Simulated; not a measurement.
# Simulated STM of Ir(100)-p(2x2)-P, hollow site, part 2 of 3

Wanted: filled- and empty-state images of Ir(100)-p(2x2)-P, hollow site.

Plane-wave DFT, PBE, built-in PAW (the session's first sound run).

So far, work function, upper face (eV): step 2 (relaxation) 5.35.

### Step 3. Images and spectra

This step: plane-wave DFT, PBE, built-in PAW; Tersoff-Hamann images.

In the Tersoff-Hamann model the current follows the density of the states between the Fermi level and the bias, at the tip's place. That density is a faint tail, so the mesh is dense, empty bands are added and converged tightly, and narrow windows give the spectrum.

Contents of input.yaml:

```yaml
crystal:
  lattice:
    - [5.4305800795, 0.0, 0.0]
    - [0.0, 5.4305800795, 0.0]
    - [0.0, 0.0, 24.406212623]
  atoms:
    - { symbol: Ir, position: [0.25, 0.25, 0.3482719802] }
    - { symbol: Ir, position: [0.25, 0.75, 0.3482719802] }
    - { symbol: Ir, position: [0.75, 0.25, 0.3482719802] }
    - { symbol: Ir, position: [0.75, 0.75, 0.3482719802] }
    - { symbol: Ir, position: [0.0, 0.0, 0.4269404746] }
    - { symbol: Ir, position: [0.0, 0.5, 0.4269404746] }
    - { symbol: Ir, position: [0.5, 0.0, 0.4269404746] }
    - { symbol: Ir, position: [0.5, 0.5, 0.4269404746] }
    - { symbol: Ir, position: [0.25, 0.25, 0.506801017] }
    - { symbol: Ir, position: [0.25, 0.75, 0.507494821] }
    - { symbol: Ir, position: [0.75, 0.25, 0.507494821] }
    - { symbol: Ir, position: [0.75, 0.75, 0.5051041768] }
    - { symbol: Ir, position: [-0.0033047456, -0.0033047456, 0.5855884365] }
    - { symbol: Ir, position: [-0.0033047456, 0.5033047456, 0.5855884365] }
    - { symbol: Ir, position: [0.5033047456, -0.0033047456, 0.5855884365] }
    - { symbol: Ir, position: [0.5033047456, 0.5033047456, 0.5855884365] }
    - { symbol: P, position: [0.25, 0.25, 0.6411855322] }
kpoints:
  mp_grid: { grid: [12, 12, 1] }
hamiltonian:
  xc: pbe
scf:
  occupations: { method: fermi_dirac, width: 0.05 }
  convergence: { dr2_threshold: 1.0e-09 }
  n_extra_bands: 33
efield:
  axis: 3
  dipole_correction: true
  ramp_position: 0.97
  ramp_width: 0.06
output:
  band_densities:
    - { e_range: [-0.3, 0] }
    - { e_range: [-1.0, 0] }
    - { e_range: [-2.0, 0] }
    - { e_range: [0, 0.3] }
    - { e_range: [0, 1.0] }
    - { e_range: [0, 2.0] }
    - { e_range: [-2.0, -1.8] }
    - { e_range: [-1.8, -1.6] }
    - { e_range: [-1.6, -1.4] }
    - { e_range: [-1.4, -1.2] }
    - { e_range: [-1.2, -1.0] }
    - { e_range: [-1.0, -0.8] }
    - { e_range: [-0.8, -0.6] }
    - { e_range: [-0.6, -0.4] }
    - { e_range: [-0.4, -0.2] }
    - { e_range: [-0.2, 0.0] }
    - { e_range: [0.0, 0.2] }
    - { e_range: [0.2, 0.4] }
    - { e_range: [0.4, 0.6] }
    - { e_range: [0.6, 0.8] }
    - { e_range: [0.8, 1.0] }
    - { e_range: [1.0, 1.2] }
    - { e_range: [1.2, 1.4] }
    - { e_range: [1.4, 1.6] }
    - { e_range: [1.6, 1.8] }
    - { e_range: [1.8, 2.0] }
  band_residual_tolerance: 0.0001
  dos: { projected: true, e_range: [-5, 4] }
  write_potential: true
  write_density: true
  volumetric_format: npy
```

Run with:

```console
> dft run input.yaml --threads 4 --pin off --max-ram 12288MiB --backend cpu --events-out ev --progress --plain --runs-dir out
```

Numbers of over 12 decimals in the logs are rounded to 6 here.

Output:

```text
[...]
Crystal: 17 atoms, lattice volume = 719.768 Å³
Basis set: ecut = 420 eV, 14021 PW (Γ)
Bands: 172, of which v1, the nominal top of the filled ones, is band 139 counted from 1 (138 counted from 0)
Symmetry: 8 space group operations
[...]
k-points: 28 of 144
[...]
SCF iter   1: F=—  HF=-191713.025231 eV  |F-HF|=—  |Δ(HF+E_count)|=         —  Δρ=9.90e-3  dr2=7.98e0  ethr=1.77e-3  p=0.070 e·Å  D=1.77e-2 V/Å  ΔV_dip=-0.43 eV  dr2_dipole=1.73e0  V_vac-E_F(+/−)=4.82/5.26 eV  ⟨swp⟩=8.0  Hψ=20434  notcnv=0  defer=268
[...]
SCF iter  12: F=-191712.807285 eV  HF=-191712.807285 eV  |F-HF|=5.82e-10  |Δ(HF+E_count)|=  4.07e-10  Δρ=1.05e-7  dr2=1.57e-10  ethr=1.00e-12  p=0.028 e·Å  D=6.92e-3 V/Å  ΔV_dip=-0.17 eV  dr2_dipole=4.06e-11  V_vac-E_F(+/−)=5.36/5.53 eV  ⟨swp⟩=23.4  Hψ=20019  notcnv=0
SCF 1 converged in 12 iterations: F = -191712.807285 eV  dr2 = 1.57e-10
[...]
NSCF: frozen V_eff on 1 k-points
efield: sawtooth ramp at fractional position 0.9700 (kept from the solve that this one continues, or follows in the run), width 0.0600; the density the first Hamiltonian is built on has a dipole p = 0.028 e·Å; the dipole correction subtracts the counter field D = 6.92e-3 V/Å, which shifts the + side's vacuum level by -0.17 eV against the − side's; the planar-averaged density in the ramp window peaks in size at 1.9e-6 e/Å³
[...]
SCF converged after 12 iterations
Free energy (F): -191712.807285 eV
[...]
Internal energy: -191712.640425 eV  (E = F + TS)
E sigma→0 (E₀):  -191712.723855 eV
Entropy (-TS):   -0.166860 eV (-9.815 meV/atom)
Fermi energy:    4.654278 eV
Dipole field:    D = 0.006925 V/Å  (p = 0.027546 e·Å, saw-weighted, corrected)
Work function:   Φ+ = 5.3607 eV   Φ− = 5.5297 eV
[...]
--- Band table (eV; the first three rows and the last of 28) ---
  k-point 0: bands = [... 135 lower, 5.0432, 5.1334, 5.1934, 5.2031, 5.2031, 5.3209, 5.3697, 5.4125, ... 29 higher]
  k-point 1: bands = [... 135 lower, 4.9559, 4.9910, 5.0831, 5.1813, 5.2094, 5.2859, 5.3109, 5.4036, ... 29 higher]
  k-point 2: bands = [... 135 lower, 4.8531, 4.8645, 4.9480, 5.0123, 5.0613, 5.0683, 5.2099, 5.3159, ... 29 higher]
  k-point 27: bands = [... 135 lower, 3.4301, 3.5314, 3.6760, 3.6760, 4.2218, 4.2577, 4.2577, 4.2849, ... 29 higher]
--- Band densities, each state counted as filled ---
  window                                       electrons  max residual (eV)  cut levels
  e_range: [-0.3, 0]                            6.097222             3.1e-6           0
  e_range: [-1, 0]                             20.777778             3.1e-6           0
  e_range: [-2, 0]                             41.902778             3.1e-6           0
  e_range: [0, 0.3]                             6.166667             2.0e-5           0
  e_range: [0, 1]                              21.333333             3.0e-5           0
  e_range: [0, 2]                              30.527778             3.3e-5           0
  e_range: [-2, -1.8]                           5.097222             2.0e-6           0
  e_range: [-1.8, -1.6]                         3.416667             1.9e-6           0
  e_range: [-1.6, -1.4]                         4.263889             1.8e-6           0
  e_range: [-1.4, -1.2]                         4.111111             2.1e-6           0
  e_range: [-1.2, -1]                           4.236111             2.2e-6           0
  e_range: [-1, -0.8]                           4.402778             2.2e-6           0
  e_range: [-0.8, -0.6]                         3.805556             2.1e-6           0
  e_range: [-0.6, -0.4]                         3.777778             2.2e-6           0
  e_range: [-0.4, -0.2]                         4.736111             2.2e-6           0
  e_range: [-0.2, 0]                            4.055556             3.1e-6           0
  e_range: [0, 0.2]                             4.111111             2.0e-5           0
  e_range: [0.2, 0.4]                           3.944444             2.0e-5           0
  e_range: [0.4, 0.6]                           3.472222             2.9e-5           0
  e_range: [0.6, 0.8]                           4.375000             3.0e-5           0
  e_range: [0.8, 1]                             5.430556             2.7e-5           0
  e_range: [1, 1.2]                             3.222222             3.3e-5           0
  e_range: [1.2, 1.4]                           1.791667             3.2e-5           0
  e_range: [1.4, 1.6]                           1.305556             2.3e-5           0
  e_range: [1.6, 1.8]                           1.638889             2.9e-5           0
  e_range: [1.8, 2]                             1.236111             2.9e-5           0
```

Run time: 3.8 min. Hardware: 4 threads of Arm Neoverse V1, shared host; peak memory 4.8 GiB; 15 min of CPU time.

In the SCF lines HF is the Harris–Foulkes energy and dr2 the Hartree energy of the density residual, in eV; the loop may stop once dr2 is under the threshold and the program's other checks hold. Hψ counts applications of the Hamiltonian.

This step gave:

- energy at zero smearing: -191712.7239 eV
- work function, upper face: 5.361 eV
- work function, lower face: 5.530 eV
- dipole along the normal: 0.02755 e·Å
- decay constant at -0.3 V: 1.328 Å⁻¹
- decay constant at -1 V: 1.366 Å⁻¹
- decay constant at -2 V: 1.390 Å⁻¹
- decay constant at +0.3 V: 1.301 Å⁻¹
- decay constant at +1 V: 1.263 Å⁻¹
- decay constant at +2 V: 1.178 Å⁻¹
- step between the vacuum levels: -0.1690 eV

Tip height over the top atom over a1 and a2. Constant current at the density 1.414e-05 e/Å^3, sample bias +1 V.

Values in Å, 12 rows by 16 columns, each cell a mean:
```
3.24 3.34 3.42 3.47 3.49 3.47 3.41 3.32 3.20 3.09 3.00 2.93 2.91 2.94 3.01 3.11
3.05 3.10 3.16 3.19 3.20 3.19 3.15 3.10 3.03 2.97 2.93 2.91 2.90 2.91 2.94 2.98
2.94 2.96 2.97 2.98 2.99 2.98 2.97 2.95 2.93 2.92 2.90 2.89 2.89 2.89 2.90 2.92
2.99 3.03 3.06 3.09 3.10 3.09 3.06 3.02 2.98 2.94 2.92 2.90 2.89 2.90 2.92 2.95
3.16 3.25 3.32 3.37 3.38 3.36 3.31 3.24 3.13 3.04 2.97 2.92 2.91 2.93 2.98 3.05
3.37 3.48 3.57 3.62 3.64 3.62 3.56 3.47 3.32 3.18 3.05 2.96 2.93 2.97 3.07 3.20
3.56 3.68 3.77 3.82 3.84 3.82 3.76 3.67 3.51 3.34 3.16 3.01 2.95 3.03 3.19 3.37
3.67 3.79 3.88 3.93 3.94 3.92 3.86 3.77 3.62 3.44 3.24 3.04 2.96 3.07 3.27 3.47
3.72 3.84 3.92 3.98 3.99 3.97 3.91 3.82 3.67 3.49 3.27 3.07 2.97 3.10 3.31 3.52
3.69 3.82 3.90 3.95 3.97 3.95 3.89 3.80 3.64 3.47 3.26 3.06 2.97 3.09 3.29 3.50
3.61 3.73 3.82 3.87 3.89 3.86 3.80 3.71 3.56 3.38 3.19 3.02 2.96 3.05 3.22 3.41
3.46 3.58 3.67 3.72 3.74 3.72 3.66 3.56 3.41 3.25 3.10 2.98 2.94 3.00 3.12 3.28
```
Columns: a1 from 0 to 0.95; rows upwards: a2 from 0 to 0.95.

Tip height over the top atom over a1 and a2. Constant current at the density 3.878e-06 e/Å^3, sample bias -0.3 V.

Values in Å, 12 rows by 16 columns, each cell a mean:
```
3.25 3.35 3.42 3.47 3.49 3.46 3.41 3.33 3.22 3.12 3.03 2.98 2.96 2.99 3.05 3.13
3.08 3.13 3.18 3.21 3.22 3.21 3.17 3.12 3.06 3.01 2.97 2.95 2.94 2.95 2.98 3.02
2.99 3.00 3.01 3.02 3.02 3.02 3.01 3.00 2.98 2.96 2.95 2.93 2.93 2.93 2.95 2.97
3.03 3.06 3.10 3.12 3.12 3.11 3.09 3.06 3.02 2.99 2.96 2.94 2.93 2.94 2.96 2.99
3.18 3.26 3.33 3.37 3.39 3.37 3.32 3.25 3.16 3.08 3.01 2.97 2.95 2.97 3.02 3.09
3.37 3.48 3.56 3.62 3.63 3.61 3.55 3.47 3.33 3.20 3.08 3.00 2.97 3.01 3.10 3.22
3.56 3.67 3.76 3.81 3.83 3.80 3.75 3.66 3.51 3.35 3.18 3.04 2.99 3.06 3.21 3.38
3.66 3.78 3.86 3.91 3.93 3.91 3.85 3.76 3.61 3.44 3.25 3.08 3.01 3.10 3.28 3.47
3.70 3.82 3.91 3.96 3.97 3.95 3.90 3.81 3.66 3.48 3.28 3.09 3.01 3.12 3.32 3.52
3.68 3.80 3.89 3.94 3.95 3.93 3.88 3.79 3.64 3.46 3.27 3.08 3.01 3.11 3.30 3.50
3.60 3.72 3.80 3.85 3.87 3.85 3.79 3.70 3.55 3.39 3.21 3.06 3.00 3.08 3.24 3.42
3.46 3.58 3.66 3.71 3.73 3.71 3.65 3.56 3.42 3.27 3.13 3.02 2.98 3.04 3.15 3.30
```
Columns: a1 from 0 to 0.95; rows upwards: a2 from 0 to 0.95.

Tip height over the top atom over a1 and a2. Constant current at the density 9.470e-06 e/Å^3, sample bias -1 V.

Ten even steps from '0' (2.95 Å) to '9' (3.97 Å):
```
34455555443211000112
22344444322110000011
11222222211100000001
00111111100000000000
00000000000000000000
00111111100000000000
11222222211100000001
22344444322110000011
34455555443211000112
45667776654321000123
56778887765421000124
67888988876432101234
67899999876542101245
78899999887542101245
78999999987542101245
78899999887542101245
67899999876542101245
67888988876432101234
56778887765421000124
45667776654321000123
```
Columns: a1 from 0 to 0.95; rows upwards: a2 from 0 to 0.95.

Tip height over the top atom over a1 and a2. Constant current at the density 1.581e-05 e/Å^3, sample bias -2 V.

Ten even steps from '0' (3.00 Å) to '9' (3.93 Å):
```
34555555543211000112
23344444332110000011
12223332221100000001
11111111111000000000
01111111110000000000
11111111111000000000
12223332221100000001
23344444332110000011
34555555543211000112
45667776654321101123
56778887765432111234
67788888776532111235
67899999876542111245
78899999887543111345
78899999887543111345
78899999887543111345
67899999876542111245
67788888776532111235
56778887765432111234
45667776654321101123
```
Columns: a1 from 0 to 0.95; rows upwards: a2 from 0 to 0.95.

Density over a1 and a2. Constant height 3.5 Å over the top atom, sample bias +2 V.

Values in units of 1e-4 e/Å³, 12 rows by 16 columns, each cell a mean:
```
0.2 0.3 0.3 0.3 0.4 0.3 0.3 0.3 0.2 0.2 0.1 0.1 0.1 0.1 0.1 0.2
0.2 0.2 0.2 0.2 0.2 0.2 0.2 0.2 0.2 0.1 0.1 0.1 0.1 0.1 0.1 0.1
0.1 0.2 0.2 0.2 0.2 0.2 0.2 0.1 0.1 0.1 0.1 0.1 0.1 0.1 0.1 0.1
0.2 0.2 0.2 0.2 0.2 0.2 0.2 0.2 0.1 0.1 0.1 0.1 0.1 0.1 0.1 0.1
0.2 0.2 0.3 0.3 0.3 0.3 0.3 0.2 0.2 0.2 0.1 0.1 0.1 0.1 0.1 0.2
0.3 0.3 0.4 0.5 0.5 0.5 0.4 0.3 0.3 0.2 0.2 0.1 0.1 0.1 0.2 0.2
0.4 0.5 0.6 0.7 0.8 0.7 0.6 0.5 0.4 0.3 0.2 0.2 0.1 0.2 0.2 0.3
0.5 0.7 0.8 1.0 1.0 1.0 0.8 0.6 0.5 0.3 0.2 0.2 0.2 0.2 0.2 0.3
0.6 0.8 1.0 1.1 1.2 1.1 0.9 0.7 0.5 0.3 0.2 0.2 0.2 0.2 0.3 0.4
0.5 0.7 0.9 1.0 1.1 1.0 0.9 0.7 0.5 0.3 0.2 0.2 0.2 0.2 0.3 0.4
0.4 0.6 0.7 0.8 0.9 0.8 0.7 0.6 0.4 0.3 0.2 0.2 0.2 0.2 0.2 0.3
0.3 0.4 0.5 0.6 0.6 0.6 0.5 0.4 0.3 0.2 0.2 0.1 0.1 0.2 0.2 0.2
```
Columns: a1 from 0 to 0.95; rows upwards: a2 from 0 to 0.95.

Table of local density of states 4 A over the top atom by energy, zero at the Fermi level; values in e/(Å³ eV):

| energy (eV) | mean over the cell | over P (atom 17) | over Ir (atom 13) |
| --- | --- | --- | --- |
| -1.90 | 1.1e-6 | 3.6e-6 | 9.7e-7 |
| -1.70 | 2.2e-6 | 6.6e-6 | 2.0e-6 |
| -1.50 | 7.1e-7 | 2.1e-6 | 6.6e-7 |
| -1.30 | 1.2e-6 | 3.2e-6 | 1.1e-6 |
| -1.10 | 2.4e-6 | 6.3e-6 | 2.2e-6 |
| -0.90 | 1.9e-6 | 6.1e-6 | 1.7e-6 |
| -0.70 | 1.9e-6 | 6.9e-6 | 1.6e-6 |
| -0.50 | 1.6e-6 | 5.9e-6 | 1.3e-6 |
| -0.30 | 2.7e-6 | 9.7e-6 | 2.2e-6 |
| -0.10 | 4.0e-6 | 1.4e-5 | 3.4e-6 |
| 0.10 | 4.6e-6 | 1.7e-5 | 3.8e-6 |
| 0.30 | 3.2e-6 | 1.1e-5 | 2.8e-6 |
| 0.50 | 2.7e-6 | 9.4e-6 | 2.3e-6 |
| 0.70 | 3.7e-6 | 1.2e-5 | 3.1e-6 |
| 0.90 | 5.8e-6 | 2.0e-5 | 4.9e-6 |
| 1.10 | 3.8e-6 | 1.1e-5 | 3.4e-6 |
| 1.30 | 4.9e-6 | 1.3e-5 | 4.5e-6 |
| 1.50 | 5.8e-6 | 1.6e-5 | 5.2e-6 |
| 1.70 | 9.8e-6 | 2.6e-5 | 9.1e-6 |
| 1.90 | 8.0e-6 | 1.6e-5 | 7.8e-6 |

States from 0 to 0.3 eV. The planar mean of the window's density by height over the top atom:

| height over the top atom (Å) | planar mean of the window's density (e/Å³) |
| --- | --- |
| 1.50 | 7.8e-4 |
| 1.75 | 4.2e-4 |
| 2.00 | 2.2e-4 |
| 2.25 | 1.2e-4 |
| 2.50 | 6.1e-5 |
| 2.75 | 3.2e-5 |
| 3.00 | 1.7e-5 |
| 3.25 | 8.8e-6 |
| 3.50 | 4.6e-6 |
| 3.75 | 2.4e-6 |
| 4.00 | 1.2e-6 |
| 4.25 | 6.5e-7 |
| 4.50 | 3.4e-7 |
| 4.75 | 1.8e-7 |
| 5.00 | 9.3e-8 |
| 5.25 | 4.9e-8 |
| 5.50 | 2.6e-8 |
| 5.75 | 1.4e-8 |
| 6.00 | 7.2e-9 |
| 6.25 | 3.8e-9 |
| 6.50 | 2.0e-9 |
| 6.75 | 1.1e-9 |
| 7.00 | 5.8e-10 |

Projected DOS per atom over height of the atomic layer and energy from the Fermi level. Layers: Ir4 Ir4 Ir4 Ir4 P from below.

Ten even steps from '0' (0.11 states/eV) to '9' (2.09 states/eV), each cell a mean:
```
00002
00000
00002
00001
00012
11112
22211
77641
45541
74451
84461
74351
73461
74461
94562
83374
42242
88871
56762
44531
45653
35454
```
Columns: height of the atomic layer (Å) from 8.5 to 15.6 (not evenly spaced); rows upwards: energy from the Fermi level (eV) from -4.97 to 3.92.

Band density in the ca plane at fractional y = 0.250, with atoms of Ir and P within 0.2 Å of it.

Values in Å⁻³, 8 rows by 16 columns, each cell a mean:
```
0.02 0.03 0.02 0.00 0.00 0.02 0.01 0.00 0.00 0.00 0.00 0.00 0.00 0.00 0.00 0.00
0.04 0.13 0.08 0.00 0.01 0.06 0.02 0.00 0.00 0.00 0.00 0.00 0.00 0.00 0.00 0.00
0.04 0.10 0.06 0.00 0.01 0.06 0.02 0.00 0.00 0.00 0.00 0.00 0.00 0.00 0.00 0.00
0.01 0.02 0.01 0.01 0.00 0.01 0.00 0.00 0.00 0.00 0.00 0.00 0.00 0.00 0.00 0.00
0.02 0.04 0.02 0.00 0.01 0.03 0.01 0.00 0.00 0.01 0.00 0.00 0.00 0.00 0.00 0.00
0.05 0.14 0.09 0.00 0.03 0.08 0.04 0.00 0.01 0.03 0.01 0.00 0.00 0.00 0.00 0.00
0.04 0.11 0.07 0.00 0.02 0.07 0.03 0.00 0.01 0.02 0.01 0.00 0.00 0.00 0.00 0.00
0.01 0.02 0.01 0.01 0.00 0.01 0.00 0.00 0.00 0.00 0.00 0.00 0.00 0.00 0.00 0.00
```
Columns run along c (16.0 Å, from fractional 0.29 to 0.94 of the cell), rows up along a (5.4 Å). Atoms in or near the plane, at fractional coordinates: Ir at (0.35, 0.25), Ir at (0.35, 0.75), Ir at (0.51, 0.25), Ir at (0.51, 0.75), P at (0.64, 0.25).

Band density in the ca plane at fractional y = 0.250, with atoms of Ir and P within 0.2 Å of it.

Values in Å⁻³, 8 rows by 16 columns, each cell a mean:
```
0.05 0.13 0.04 0.02 0.02 0.08 0.02 0.02 0.01 0.00 0.00 0.00 0.00 0.00 0.00 0.00
0.16 0.42 0.29 0.01 0.07 0.23 0.11 0.01 0.01 0.00 0.00 0.00 0.00 0.00 0.00 0.00
0.13 0.34 0.20 0.01 0.05 0.19 0.08 0.01 0.01 0.00 0.00 0.00 0.00 0.00 0.00 0.00
0.04 0.08 0.02 0.02 0.01 0.04 0.01 0.02 0.01 0.00 0.00 0.00 0.00 0.00 0.00 0.00
0.06 0.13 0.05 0.02 0.02 0.08 0.02 0.01 0.02 0.03 0.01 0.00 0.00 0.00 0.00 0.00
0.16 0.44 0.29 0.01 0.08 0.23 0.11 0.01 0.02 0.08 0.02 0.00 0.00 0.00 0.00 0.00
0.13 0.35 0.21 0.01 0.06 0.20 0.08 0.01 0.02 0.07 0.01 0.00 0.00 0.00 0.00 0.00
0.04 0.08 0.02 0.02 0.01 0.04 0.01 0.02 0.01 0.02 0.00 0.00 0.00 0.00 0.00 0.00
```
Columns run along c (16.0 Å, from fractional 0.29 to 0.94 of the cell), rows up along a (5.4 Å). Atoms in or near the plane, at fractional coordinates: Ir at (0.35, 0.25), Ir at (0.35, 0.75), Ir at (0.51, 0.25), Ir at (0.51, 0.75), P at (0.64, 0.25).

Band density in the ca plane at fractional y = 0.250, with atoms of Ir and P within 0.2 Å of it.

Ten steps, logarithmic in the rise over the least value, from '0' (0.0 Å⁻³) to '9' (1.1 Å⁻³), each cell a mean:
```
34565532233223454223443321100000000000000000
35788864222345676433333211000000000000000000
46899996311357888742222211000000000000000000
47999997311368888852222210000000000000000000
46888985322356787643333211000000000000000000
34677653233234565333443221000000000000000000
24555422333222343223443322110000000000000000
34565532233223454223333333321000000000000000
35778864222345676432333345432100000000000000
46899996311357888742223335643100000000000000
47999996311368888752123225653100000000000000
46888985322356787642233345542100000000000000
34667653233234565322333334431000000000000000
24555422333222343223333322210000000000000000
```
Columns run along c (16.0 Å, from fractional 0.29 to 0.94 of the cell), rows up along a (5.4 Å). Atoms in or near the plane, at fractional coordinates: Ir at (0.35, 0.25), Ir at (0.35, 0.75), Ir at (0.51, 0.25), Ir at (0.51, 0.75), P at (0.64, 0.25).

By hand: a state at energy E under a flat barrier decays with κ = 0.512 √(barrier in eV) Å⁻¹. For the window at +0.3 V the mean barrier is 5.36 − (+0.15) = 5.21 eV, so κ = 1.17 Å⁻¹ for states at the zone centre; the fit gives 1.30 Å⁻¹. It is larger, as for states with momentum along the surface, which decay faster.

Over the biases and setpoints the corrugation runs from 0.94 to 1.3 Å.

(Continued in part 3 of 3.)

[Logs are printed without paths, hosts, clocks, repeated set-up lines and the standing remarks that a program may print on its own settings, such as how far it seeks lower states.]

[Hosts, paths, dates, database ids (printed as entryN), source tags and the programs' standing remarks are cut or masked in the printed files.]
